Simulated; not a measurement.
# Tc(0001) / 3 layers Re(0001) / Tc(0001): conductance against the span of the transmission's k-mesh

Wanted: the least effort in the span of the transmission's k-mesh that serves for the transmission of Tc(0001) / 3 layers Re(0001) / Tc(0001).

Method: plane-wave DFT, PBE, PAW files; ballistic transport by layer matching (Landauer), zero bias.

**1. The structure**

The cell holds 12 atoms: 9 Tc and 3 Re. Its edges and angles: a = 2.740 Å, b = 2.740 Å, c = 26.580 Å, α = 90.0°, β = 90.0°, γ = 120.0°. It derives from Tc and Re. Regions: lead, 9 atoms (9 Tc); films, 3 atoms (3 Re). The structure is stacked along c, and the current runs across the ab planes.

**2. Rung 1**

This rung of a ladder sets the span of the transmission's k-mesh to 10 Å, coarser than advised. Energies from -0.27 to 0.27 eV in steps of 0.036 eV cover the slope of the Fermi function at 300 K, so the program can form a conductance.

input.yaml

```yaml
crystal:
  lattice:
    - [2.74, 0.0, 0.0]
    - [-1.37, 2.3729096064, 0.0]
    - [0.0, 0.0, 26.5802151788]
  atoms:
    - { symbol: Tc, position: [0.3333333333, 0.6666666667, 0.0413653536] }
    - { symbol: Tc, position: [0.6666666667, 0.3333333333, 0.1240960608] }
    - { symbol: Tc, position: [0.3333333333, 0.6666666667, 0.2068267681] }
    - { symbol: Tc, position: [0.6666666667, 0.3333333333, 0.2895574753] }
    - { symbol: Re, position: [0.3333333333, 0.6666666667, 0.3734934347] }
    - { symbol: Re, position: [0.6666666667, 0.3333333333, 0.4586346464] }
    - { symbol: Re, position: [0.3333333333, 0.6666666667, 0.543775858] }
    - { symbol: Tc, position: [0.6666666667, 0.3333333333, 0.6277118175] }
    - { symbol: Tc, position: [0.3333333333, 0.6666666667, 0.7104425247] }
    - { symbol: Tc, position: [0.6666666667, 0.3333333333, 0.7931732319] }
    - { symbol: Tc, position: [0.3333333333, 0.6666666667, 0.8759039392] }
    - { symbol: Tc, position: [0.6666666667, 0.3333333333, 0.9586346464] }
kpoints:
  mp_grid: { grid: [13, 13, 1] }
hamiltonian:
  xc: pbe
scf:
  occupations: { method: fermi_dirac, width: 0.1 }
output:
  transmission: { leads: [[0, 2]], kmesh: [6, 6], e_range: [-0.27, 0.27], de: 0.036 }
```

The run is started by

```bash
dft run input.yaml --threads 4 --pin off --max-ram 8192MiB --backend cpu --events-out ev --progress --plain --runs-dir out
```

Numbers of over 12 decimals in the logs are rounded to 6 here.

What it wrote:

```text
Engine: dft, aarch64-unknown-linux-gnu
Pseudopotentials: kind: paw
Pseudopotential: Tc, paw, valence charge 15, recommended cutoff 500 eV (normal), Tc.paw
Pseudopotential: Re, paw, valence charge 15, recommended cutoff 420 eV (normal), Re.paw
Functional definition: PBE
  parameter kappa = 0.804
  parameter beta = 0.066725
  exchange = pbe_x(kappa = kappa, mu = beta*pi^2/3)
  correlation = pbe_c(beta = beta)
Crystal: 12 atoms, lattice volume = 172.819 Å³
Basis set: ecut = 500 eV, 4261 PW (Γ)
Bands: 108, of which v1, the nominal top of the filled ones, is band 90 counted from 1 (89 counted from 0)
Symmetry: 12 space group operations
Space group: P-6m2 (ITA 187), of the structure as read, at distance tolerance 5.6e-5 Å
k-points: 21 of 169 (time reversal used)
Non-local potential: Tc, projectors of the file, l = 0: 3, l = 1: 3, l = 2: 2, l = 3: 2
Non-local potential: Re, projectors of the file, l = 0: 3, l = 1: 2, l = 2: 2, l = 3: 1
PAW form: soft (Blöchl's): semilocal exchange-correlation on the pseudo side does not see the compensation charge
PAW one-centre angular grid: Tc, 590 points (default); XC on 64 Gauss nodes
PAW one-centre angular grid: Re, 590 points (default); XC on 64 Gauss nodes
Initial density: superposition of atomic densities (chi_scale 0.1, normalization cell)
Initial wavefunctions: pseudopotential atomic-orbital guess
Functional: x = pbe(κ = 0.804, μ = 0.219515), c = pbe(β = 0.066725)
SCF iter   1: F=—  HF=-81191.989501 eV  |F-HF|=—  |Δ(HF+E_count)|=         —  Δρ=8.34e-2  dr2=5.42e2  ethr=3.10e-3  ⟨swp⟩=4.9  Hψ=6723  notcnv=0
preconditioner: auto → Kerker (q_TF=auto, 2.747 Å⁻¹)  [metal: Δε(μ)=0.002 eV  Ē_g=4.905 eV  σ=0.100 eV  W_gap=0.00  n_scr=64 (ndim 8)  ℏωp=25.9 eV  f_vac=0.000  D(μ)=11.51/eV (n_scr^D=142)]
SCF iter   2: F=—  HF=-81188.245717 eV  |F-HF|=—  |Δ(HF+E_count)|=    3.74e0  Δρ=4.51e-2  dr2=1.68e2  ethr=3.10e-3  ⟨swp⟩=3.0  Hψ=4453  notcnv=0  defer=14
SCF iter   3: F=—  HF=-81186.760820 eV  |F-HF|=—  |Δ(HF+E_count)|=    1.48e0  Δρ=5.72e-3  dr2=2.71e-1  ethr=3.10e-3  ⟨swp⟩=3.0  Hψ=5137  notcnv=0  defer=15
SCF iter   4: F=—  HF=-81186.753002 eV  |F-HF|=—  |Δ(HF+E_count)|=   7.82e-3  Δρ=1.04e-3  dr2=3.60e-2  ethr=1.50e-4  ⟨swp⟩=1.4  Hψ=2586  notcnv=0  defer=15
SCF iter   5: F=—  HF=-81186.752699 eV  |F-HF|=—  |Δ(HF+E_count)|=   3.03e-4  Δρ=2.84e-4  dr2=1.77e-3  ethr=2.00e-5  ⟨swp⟩=1.0  Hψ=2252  notcnv=0  defer=15
SCF iter   6: F=—  HF=-81186.752657 eV  |F-HF|=—  |Δ(HF+E_count)|=   4.14e-5  Δρ=7.09e-5  dr2=3.54e-5  ethr=9.81e-7  ⟨swp⟩=1.0  Hψ=2252  notcnv=0  defer=15
SCF iter   7: F=—  HF=-81186.752490 eV  |F-HF|=—  |Δ(HF+E_count)|=   1.68e-4  Δρ=1.90e-5  dr2=3.08e-6  ethr=1.97e-8  ⟨swp⟩=1.3  Hψ=2316  notcnv=0  defer=15
SCF iter   8: F=-81186.752490 eV  HF=-81186.752490 eV  |F-HF|=2.57e-8  |Δ(HF+E_count)|=   7.95e-8  Δρ=3.26e-6  dr2=3.52e-8  ethr=5.56e-11  ⟨swp⟩=4.4  Hψ=5983  notcnv=0
SCF 1 converged in 8 iterations: F = -81186.752490 eV  dr2 = 3.52e-8
  greatest PAW one-centre occupation: 1.000 electrons in one spin orbital (limit 2), on the Re atom at site 6 (counted from 0), in its partial waves of l = 0
transmission: 34 of 336 steps passed
transmission: 68 of 336 steps passed
[...]
transmission: 336 of 336 steps passed
SCF converged after 8 iterations
Free energy (F): -81186.752490 eV
Harris-Foulkes:  -81186.752490 eV  (|F-HF|=2.57e-8)
Internal energy: -81186.330096 eV  (E = F + TS)
E sigma→0 (E₀):  -81186.541293 eV
Entropy (-TS):   -0.422394 eV (-35.199 meV/atom)
Fermi energy:    22.788918 eV
--- Per-component energies (eV) ---
  E_band       = -645.541478
  E_kinetic    = 7240.059856
  E_local      = -12972.405637  (includes V_loc(G=0)·N_el)
  E_nonlocal   = 2720.236725
  E_hartree    = 3725.027983
  E_xc         = -3369.646634
  E_vxc        = -3569.932779  (∫ρ·V_xc dr)
  E_paw        = -55481.490171  (= ΣΔE_a)
  E_vpaw       = -1513.557994  (= ΣTr[D̂ρ^β])
  E_aug_tail   = -0.000367  (compensation charges beyond the density's cutoff)
  E_ewald      = -23048.111850
  E_smearing   = -0.422394  (= −TS)
  E_closure    = -0.000000  (closes the sum)
  Σ components = -81186.752490   (vs F -81186.752490, Δ=0.00e0)
--- Band table (eV; the first three rows and the last of 21) ---
  k-point 0: bands = [... 86 lower, 21.7547, 21.8041, 21.8041, 21.8084, 21.8084, 21.9802, 21.9802, 22.7536, ... 14 higher]
  k-point 1: bands = [... 86 lower, 21.6346, 21.8520, 21.8779, 21.9281, 21.9747, 21.9865, 22.1695, 22.4297, ... 14 higher]
  k-point 2: bands = [... 86 lower, 21.8016, 22.0343, 22.0926, 22.0959, 22.1365, 22.1765, 22.2161, 22.2502, ... 14 higher]
  k-point 20: bands = [... 86 lower, 22.5776, 22.6173, 22.6720, 22.7179, 22.7313, 23.5785, 23.5819, 24.8038, ... 14 higher]
--- Transmission ---
  basis      : 61 plane waves across, 48 finite elements along
  points     : 7, standing for a mesh of 6 x 6
  filling    : by the input's occupations and mesh, since the crystals that have channels conduct as metals do. If one of these is a semiconductor, that mesh has misplaced its level
  energies   : 16 from -0.270000 to 0.270000 eV about the Fermi level, 0.036000 eV apart; the leads are filled to 0.000000 eV, and channels, transmission and decay are at 0.018000 eV
  crystal 0  : Tc2, at the sites [0, 2], period 4.3980 Å, over 19.79 Å; its Hamiltonian steps by up to 5.0 meV
    offset         : up to 0.0000 Å between an atom of the period and one for which it stands
    filled         : 11.9 meV under the level at which it is neutral
    channels       : 1.722222e0 a spin
    conductance    : 2.0548e15 S/m² at 300 K; may be off by some 0.0 % by where its bands' edges are placed, 57.5 % from the k-mesh, 0.2 % from the distance to neutral
  junction   : crystal 0 to crystal 0, -0.00 to 22.18 Å
    transmission   : 1.254164e0 a spin
    conductance    : 1.4606e15 S/m² at 300 K (1.3010e15 on every other point, 1.4539e15 on every other energy)
    error estimate : 0.5 % from the energy spacing and 0.4 % from band edges of the leads and from resonances (wavevectors taken as independent; lower de), 34.9 % from the k-mesh, 2.9 % from the steps of its leads' Hamiltonians or their offsets (lay more layers), 0.2 % from the distance to neutral
    resistance     : 1.9832e-4 Ω µm² beyond half of each lead's own
```

It took 27 s on 4 threads of Arm Neoverse V1, shared host; peak memory 0.97 GiB.

In the SCF lines HF is the Harris–Foulkes energy and dr2 the Hartree energy of the density residual, in eV; the loop may stop once dr2 is under the threshold and the program's other checks hold. Hψ counts applications of the Hamiltonian.

The run finished; it serves as a test, and its numbers are not taken as the result.

**3. Rung 2**

This rung of a ladder sets the span of the transmission's k-mesh to 20 Å, coarser than advised.

input.yaml, as its differences from that of step 2:

```diff
@@ -25,2 +25,6 @@
 output:
-  transmission: { leads: [[0, 2]], kmesh: [6, 6], e_range: [-0.27, 0.27], de: 0.036 }
+  transmission:
+    leads: [[0, 2]]
+    kmesh: [10, 10]
+    e_range: [-0.27, 0.27]
+    de: 0.036
```

What it wrote:

```text
[...]
Crystal: 12 atoms, lattice volume = 172.819 Å³
Basis set: ecut = 500 eV, 4261 PW (Γ)
Bands: 108, of which v1, the nominal top of the filled ones, is band 90 counted from 1 (89 counted from 0)
Symmetry: 12 space group operations
[...]
k-points: 21 of 169 (time reversal used)
[...]
SCF iter   1: F=—  HF=-81191.989501 eV  |F-HF|=—  |Δ(HF+E_count)|=         —  Δρ=8.34e-2  dr2=5.42e2  ethr=3.10e-3  ⟨swp⟩=4.9  Hψ=6723  notcnv=0
[...]
SCF iter   8: F=-81186.752490 eV  HF=-81186.752490 eV  |F-HF|=2.57e-8  |Δ(HF+E_count)|=   7.95e-8  Δρ=3.26e-6  dr2=3.52e-8  ethr=5.56e-11  ⟨swp⟩=4.4  Hψ=5983  notcnv=0
SCF 1 converged in 8 iterations: F = -81186.752490 eV  dr2 = 3.52e-8
[...]
transmission: 68 of 672 steps passed
transmission: 135 of 672 steps passed
[...]
transmission: 672 of 672 steps passed
SCF converged after 8 iterations
Free energy (F): -81186.752490 eV
[...]
Internal energy: -81186.330096 eV  (E = F + TS)
E sigma→0 (E₀):  -81186.541293 eV
Entropy (-TS):   -0.422394 eV (-35.199 meV/atom)
Fermi energy:    22.788918 eV
[...]
--- Band table (eV; the first three rows and the last of 21) ---
  k-point 0: bands = [... 86 lower, 21.7547, 21.8041, 21.8041, 21.8084, 21.8084, 21.9802, 21.9802, 22.7536, ... 14 higher]
  k-point 1: bands = [... 86 lower, 21.6346, 21.8520, 21.8779, 21.9281, 21.9747, 21.9865, 22.1695, 22.4297, ... 14 higher]
  k-point 2: bands = [... 86 lower, 21.8016, 22.0343, 22.0926, 22.0959, 22.1365, 22.1765, 22.2161, 22.2502, ... 14 higher]
  k-point 20: bands = [... 86 lower, 22.5776, 22.6173, 22.6720, 22.7179, 22.7313, 23.5785, 23.5819, 24.8038, ... 14 higher]
--- Transmission ---
  basis      : 61 plane waves across, 48 finite elements along
  points     : 14, standing for a mesh of 10 x 10
[...]
filled         : 8.1 meV over the level at which it is neutral
    channels       : 1.380000e0 a spin
[...]
slowest decay  : 0.0622 /Å at (0.1000, 0.1000)
  junction   : crystal 0 to crystal 0, -0.00 to 22.18 Å
    transmission   : 1.246733e0 a spin
[...]
resistance     : 6.9269e-5 Ω µm² beyond half of each lead's own
```

Wall time 32 s (4 threads); peak memory 0.97 GiB; 1.8 min of CPU time.

The run finished; it serves as a test, and its numbers are not taken as the result.

**4. Rung 3**

This rung of a ladder sets the span of the transmission's k-mesh to 35 Å.

input.yaml, as its differences from that of step 3:

```diff
@@ -27,3 +27,3 @@
     leads: [[0, 2]]
-    kmesh: [10, 10]
+    kmesh: [16, 16]
     e_range: [-0.27, 0.27]
```

What it wrote:

```text
[...]
Crystal: 12 atoms, lattice volume = 172.819 Å³
Basis set: ecut = 500 eV, 4261 PW (Γ)
Bands: 108, of which v1, the nominal top of the filled ones, is band 90 counted from 1 (89 counted from 0)
Symmetry: 12 space group operations
[...]
k-points: 21 of 169 (time reversal used)
[...]
SCF iter   1: F=—  HF=-81191.989501 eV  |F-HF|=—  |Δ(HF+E_count)|=         —  Δρ=8.34e-2  dr2=5.42e2  ethr=3.10e-3  ⟨swp⟩=4.9  Hψ=6723  notcnv=0
[...]
SCF iter   8: F=-81186.752490 eV  HF=-81186.752490 eV  |F-HF|=2.57e-8  |Δ(HF+E_count)|=   7.95e-8  Δρ=3.26e-6  dr2=3.52e-8  ethr=5.56e-11  ⟨swp⟩=4.4  Hψ=5983  notcnv=0
SCF 1 converged in 8 iterations: F = -81186.752490 eV  dr2 = 3.52e-8
[...]
transmission: 144 of 1440 steps passed
transmission: 288 of 1440 steps passed
[...]
transmission: 1440 of 1440 steps passed
SCF converged after 8 iterations
Free energy (F): -81186.752490 eV
[...]
Internal energy: -81186.330096 eV  (E = F + TS)
E sigma→0 (E₀):  -81186.541293 eV
Entropy (-TS):   -0.422394 eV (-35.199 meV/atom)
Fermi energy:    22.788918 eV
[...]
--- Band table (eV; the first three rows and the last of 21) ---
  k-point 0: bands = [... 86 lower, 21.7547, 21.8041, 21.8041, 21.8084, 21.8084, 21.9802, 21.9802, 22.7536, ... 14 higher]
  k-point 1: bands = [... 86 lower, 21.6346, 21.8520, 21.8779, 21.9281, 21.9747, 21.9865, 22.1695, 22.4297, ... 14 higher]
  k-point 2: bands = [... 86 lower, 21.8016, 22.0343, 22.0926, 22.0959, 22.1365, 22.1765, 22.2161, 22.2502, ... 14 higher]
  k-point 20: bands = [... 86 lower, 22.5776, 22.6173, 22.6720, 22.7179, 22.7313, 23.5785, 23.5819, 24.8038, ... 14 higher]
--- Transmission ---
  basis      : 61 plane waves across, 48 finite elements along
  points     : 30, standing for a mesh of 16 x 16
[...]
filled         : 13.4 meV under the level at which it is neutral
    channels       : 1.476562e0 a spin
[...]
slowest decay  : 0.0182 /Å at (0.1250, 0.1250)
  junction   : crystal 0 to crystal 0, -0.00 to 22.18 Å
    transmission   : 1.219902e0 a spin
[...]
resistance     : 1.0718e-4 Ω µm² beyond half of each lead's own
```

The job ended after 50 s (4 threads; peak memory 0.97 GiB).

This step gave:

```yaml
free_energy: -81186.7525 eV
energy_at_zero_smearing: -81186.5413 eV
fermi_energy: 22.79 eV
cell_area: 6.502 Å²
step_of_the_lead_s_potential: 5 meV
ballistic_conductance_of_the_lead: 1.74e15 S/m²
estimated_errors_of_the_lead_s_conductance: 0, 11.2, 0.8 % (band edges, k-mesh, distance from neutral)
lead_conductance_per_cell: 1.462 G₀
conductance_of_the_junction: 1.47e15 S/m²
junction_conductance_per_cell: 1.232 G₀
estimated_errors_of_the_junction_s_conductance: 0.2, 1.1, 12.2, 5.8, 0.2 % (energy step, band edges, k-mesh, leads' steps, distance from neutral)
area_resistance_that_the_stack_adds_contact_term_taken_off_spin_by_spin: 0.1072 fΩ m²
```

Per spin. Transmission, zone mean against energy, zero at the Fermi level:

```csv
energy (eV),"transmission, zone mean"
-0.270,1.34
-0.234,1.31
-0.198,1.33
-0.162,1.34
-0.126,1.30
-0.090,1.26
-0.054,1.25
-0.018,1.21
0.018,1.22
0.054,1.27
0.090,1.24
0.126,1.27
0.162,1.27
0.198,1.28
0.234,1.26
0.270,1.25
```

The lead's potential steps by 5 meV from period to period, small in itself. The program estimates the junction's conductance to 12 % from the k-mesh, 0.2 % from the leads' distance from neutral and 5.8 % from their steps.

**5. Rung 4**

This rung of a ladder sets the span of the transmission's k-mesh to 60 Å.

input.yaml, as its differences from that of step 4:

```diff
@@ -27,3 +27,3 @@
     leads: [[0, 2]]
-    kmesh: [16, 16]
+    kmesh: [26, 26]
     e_range: [-0.27, 0.27]
```

What it wrote:

```text
[...]
Crystal: 12 atoms, lattice volume = 172.819 Å³
Basis set: ecut = 500 eV, 4261 PW (Γ)
Bands: 108, of which v1, the nominal top of the filled ones, is band 90 counted from 1 (89 counted from 0)
Symmetry: 12 space group operations
[...]
k-points: 21 of 169 (time reversal used)
[...]
--- Transmission ---
  basis      : 61 plane waves across, 48 finite elements along
  points     : 70, standing for a mesh of 26 x 26
[...]
filled         : 3.9 meV under the level at which it is neutral
    channels       : 1.544379e0 a spin
[...]
slowest decay  : 0.0667 /Å at (0.1154, 0.0769)
  junction   : crystal 0 to crystal 0, -0.00 to 22.18 Å
    transmission   : 1.288979e0 a spin
[...]
resistance     : 1.0013e-4 Ω µm² beyond half of each lead's own
[key lines of the parts left out:]
SCF converged after 8 iterations
Free energy (F): -81186.752490 eV
Fermi energy:    22.788918 eV
```

The job ended after 92 s (4 threads; peak memory 0.96 GiB; 4.6 min of CPU time).

Numbers from this step:

```
ballistic conductance of the lead                                          : 1.79e15 S/m²
estimated errors of the lead's conductance                                 : 0, 6, 0.2 % (band edges, k-mesh, distance from neutral)
lead conductance per cell                                                  : 1.504 G₀
conductance of the junction                                                : 1.52e15 S/m²
junction conductance per cell                                              : 1.276 G₀
estimated errors of the junction's conductance                             : 0.1, 0.9, 4.2, 1.2, 0 % (energy step, band edges, k-mesh, leads' steps, distance from neutral)
area resistance that the stack adds (contact term taken off, spin by spin) : 0.1001 fΩ m²
```

Per spin. Table of transmission, zone mean by energy, zero at the Fermi level:

```csv
energy (eV),"transmission, zone mean"
-0.270,1.26
-0.234,1.26
-0.198,1.27
-0.162,1.27
-0.126,1.26
-0.090,1.27
-0.054,1.26
-0.018,1.28
0.018,1.29
0.054,1.27
0.090,1.24
0.126,1.25
0.162,1.25
0.198,1.24
0.234,1.24
0.270,1.25
```

The conductance of the junction is 1.5e15 S/m², 3.5 % over the 1.5e15 S/m² of the last finished run, within the error estimates, leads' steps apart, of 12 and 4.2 %.

[end of part 1 of 2]

[Logs are printed without paths, hosts, clocks, repeated set-up lines and the standing remarks that a program may print on its own settings, such as how far it seeks lower states.]

[Hosts, paths, dates, database ids (printed as entryN), source tags and the programs' standing remarks are cut or masked in the printed files.]
